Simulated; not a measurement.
Computed results, one entry a study.

**HfGe (model cell, started as layered BN type): the cell at rest**

It takes space group P6_3/mmc (No. 194, hexagonal). Conventional cell: a = 4.582 Å, b = 4.582 Å, c = 5.277 Å, α = 90.00°, β = 90.00°, γ = 120.00°. Nearest to Hf lie 5 Ge at 2.64 to 2.65 Å. Nearest to Ge lie 5 Hf at 2.64 to 2.65 Å. Farther neighbours are not listed.

```yaml
method: DFT PBEsol, scalar-relativistic, plane waves, norm-conserving pseudopotentials
program: unnamed code
settings_of_one_run: cutoff 1061.24 eV, 12×12×6 k-mesh, Methfessel-Paxton occupations, smearing width 0.15 eV
cost: 3 runs, 3 min in all on 4 threads of Arm Neoverse V1, shared host (the runs of this entry)
notes: The structure was built from a prototype and need not be the compound’s stable phase. Spin-orbit coupling is left out, which can matter for the heavy elements here. The starting cell was built on a prototype and not taken from a measurement, so the phase need not exist.
space_group_after_relaxation_within_0p01_a: P6_3/mmc
lattice_constant_a: 4.582 Å
lattice_constant_b: 4.582 Å
lattice_constant_c: 5.277 Å
volume_per_atom: 24.0 Å³
```

The forces vanish by symmetry and the pressure is 0.000 GPa, within the tolerances set. The cell now holds 23.99 Å³/atom. The relaxation keeps the symmetry of its start, so it says nothing on stability against lower symmetry.

[Logs are printed without paths, hosts, clocks, repeated set-up lines and the standing remarks that a program may print on its own settings, such as how far it seeks lower states.]

[Hosts, paths, dates, database ids (printed as entryN), source tags and the programs' standing remarks are cut or masked in the printed files.]
